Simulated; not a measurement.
**What other settings do to the phonons of As monolayer**

Wanted: the effect of changed and faulty phonon settings on As monolayer.

Method: DFT PBEsol, scalar-relativistic, plane waves, PAW.

Most raw output is cut from this account.

## 1. Starting point

The cell holds 2 atoms: 2 As. Its edges and angles: a = 3.544 Å, b = 3.544 Å, c = 26.580 Å, α = 90.0°, β = 90.0°, γ = 120.0°. Vacuum lies along c.

## 2. The dispersion

The cell comes from relaxations at this level that are not shown. Stability and thermal properties need the whole zone. Linear response on a 6×6×1 q mesh gives force constants as far as a supercell of that size would.

The input, input.yaml:

```yaml
crystal:
  lattice:
    - [3.543705435, 0.0, 0.0]
    - [-1.7718527175, 3.0689389302, 0.0]
    - [0.0, 0.0, 26.58]
  atoms:
    - { symbol: As, position: [0.3333333333, 0.6666666667, 0.4023617815] }
    - { symbol: As, position: [0.6666666667, 0.3333333333, 0.3500836662] }
  periodic: [true, true, false]
kpoints:
  mp_grid: { grid: [12, 12, 1] }
hamiltonian:
  xc: pbesol
scf:
  occupations: { method: fixed }
output:
  eigenvalues: true
phonons:
  method: dfpt
  dielectric: true
  raman: true
  qmesh: [6, 6, 1]
  temperatures: { t_max: 1000, t_step: 50 }
  qpath:
    path:
      - [0.0, 0.0, 0.0]
      - [0.5, 0.0, 0.0]
      - [0.33333333, 0.33333333, 0.0]
      - [0.0, 0.0, 0.0]
    npoints: 10
  isolated: true
```

Command:

```
$ dft run input.yaml --threads 8 --pin off --max-ram 14336MiB --backend cpu --events-out ev --progress --plain --runs-dir out
```

Wall time 6.1 min (8 threads of Arm Neoverse V2, shared host); peak memory 3.4 GiB.

This step gave:

```yaml
gap_on_the_k_mesh: 1.482 eV
sum_rule_residual_before_enforcement: 6.79e-5 eV/Å²
miss_of_the_charge_sum_rule: 0.003253 e
estimated_error_of_the_dielectric_tensor: 0.01186
estimated_error_of_the_born_charges: 0.01744 e
lowest_frequency_on_the_path: -2.699 cm⁻¹
point_group: -3m
highest_frequency_on_the_path_or_at_a_solved_wavevector: 311.3 cm⁻¹
area_per_atom: 5.438 Å²
highest_optical_mode_at_the_zone_centre_no_lo_to_term: 311.3 cm⁻¹
lowest_optical_zone_centre_mode: 243.2 cm⁻¹
largest_born_charge_third_of_the_trace: 0 e
lowest_mode_on_the_q_mesh_acoustic_modes_at_gamma_apart: 11.22 cm⁻¹
```

Frequencies (cm⁻¹) solved at each irreducible wavevector; negative means imaginary. Frequencies by wavevector, by row:

```csv
q in reciprocal lattice units,star,mode 1,mode 2,mode 3,mode 4,mode 5,mode 6
0 0 0,1,0,0,0,243.2,243.2,311.3
0 0.1667 0,6,11.2,46.8,77.7,234.7,241.1,288.1
0 0.3333 0,6,42.5,62.2,106.8,228.3,236,273.1
0 -0.5 0,3,62.5,71.8,96.4,227.8,236.3,272.6
0.1667 0.1667 0,6,30.8,84.2,94.3,228.2,238.9,264.9
0.1667 0.3333 0,12,59.6,83.4,105.5,225.5,236.9,254.9
0.3333 0.3333 0,2,71.9,71.9,118.3,223.1,240.1,240.1
```

Symmetry leaves 7 wavevectors to solve. The lowest mode among them, the acoustic zeros apart, lies at q = (0, 0.167, 0) and is real, 11.2 cm⁻¹.

## 3. Test: Methfessel-Paxton smearing 0.05 eV

The change under test: Methfessel-Paxton smearing 0.05 eV. Smearing changes how the states near the Fermi level or the gap screen a displacement. Against the base run the input also has a 2×2×1 q mesh and no Raman tensors.

Edit input.yaml of step 2 so:

```diff
@@ -14,3 +14,3 @@
 scf:
-  occupations: { method: fixed }
+  occupations: { method: methfessel_paxton, width: 0.05 }
 output:
@@ -20,4 +20,3 @@
   dielectric: true
-  raman: true
-  qmesh: [6, 6, 1]
+  qmesh: [2, 2, 1]
   temperatures: { t_max: 1000, t_step: 50 }
```

It took 43 s on 8 threads; peak memory 1.4 GiB.

Numbers from this step:

```yaml
sum_rule_residual_before_enforcement: 8.01e-5 eV/Å²
miss_of_the_charge_sum_rule: 0.007790 e
estimated_error_of_the_dielectric_tensor: 0.01286
estimated_error_of_the_born_charges: 0.02084 e
lowest_frequency_on_the_path: -19.71 cm⁻¹
lowest_mode_on_the_q_mesh_acoustic_modes_at_gamma_apart: 62.53 cm⁻¹
```

Frequencies (cm⁻¹) solved at each irreducible wavevector; negative means imaginary. Frequencies by wavevector, by row:

```csv
q in reciprocal lattice units,star,mode 1,mode 2,mode 3,mode 4,mode 5,mode 6
0 0 0,1,0,0,0,243.2,243.2,311.3
0 -0.5 0,3,62.5,71.8,96.4,227.8,236.3,272.6
```

Patterns of degenerate modes are one choice out of their space. Modes at Γ:

```csv
mode,frequency (cm⁻¹),symmetry
1,0.0,acoustic
2,0.0,acoustic
3,0.0,acoustic
4,243.2,Eg
5,243.2,Eg
6,311.3,A1g
```

Displacements in mode 4 (243.2 cm⁻¹), the largest set to 1:
```
As1 -0.21 -1.00  0.00
As2  0.21  1.00  0.00
```

Displacements in mode 6 (311.3 cm⁻¹), the largest set to 1:
```
As1  0.00  0.00  1.00
As2  0.00  0.00 -1.00
```

With Methfessel-Paxton smearing 0.05 eV the modes at Γ move by less than 0.1 cm⁻¹. The gap is many times the width, so the smearing changes the occupations by next to nothing.

## 4. Test: three SCF iterations

The change under test: three SCF iterations. The ground state may not be reached. Against the base run the input also has no Raman tensors and no q mesh.

input.yaml, the sections that differ from step 3:

```yaml
scf:
  occupations: { method: fixed }
  max_iter: 3
phonons:
  method: dfpt
  dielectric: true
# crystal, kpoints, hamiltonian, output: as in step 3
```

Run time: 1.5 s. Hardware: 8 threads; peak memory 0.7 GiB.

The program's message: “did not converge after 3 iterations: dr2 = 4.15e-5 (threshold 1.00e-10), under the density mixer `msr1`, which `scf.mixing.algorithm: auto` chose by the deck's other keys (type `scf.mixing.algorithm: …”

The fault put into the input: too few SCF iterations.

## 5. Outcome

```
highest optical mode at the zone centre (no LO-TO term), base                               : 311 cm⁻¹
lowest optical zone-centre mode, base                                                       : 243 cm⁻¹
highest optical mode at the zone centre (no LO-TO term), Methfessel-Paxton smearing 0.05 eV : 311 cm⁻¹
lowest optical zone-centre mode, Methfessel-Paxton smearing 0.05 eV                         : 243 cm⁻¹
```

With Methfessel-Paxton smearing 0.05 eV the modes at Γ move by less than 0.1 cm⁻¹. The gap is many times the width, so the smearing changes the occupations by next to nothing. With three SCF iterations the run did not converge: too few SCF iterations. In a sheet or slab the interpolated bending branch near Γ is rough, since the rotational sum rule isn't imposed. Dielectric tensors refer to the cell with its vacuum. The starting cell was built on a prototype and not taken from a measurement. These are harmonic frequencies at zero temperature: anharmonic shifts, linewidths and thermal expansion are left out.

[Logs are printed without paths, hosts, clocks, repeated set-up lines and the standing remarks that a program may print on its own settings, such as how far it seeks lower states.]

[Hosts, paths, dates, database ids (printed as entryN), source tags and the programs' standing remarks are cut or masked in the printed files.]
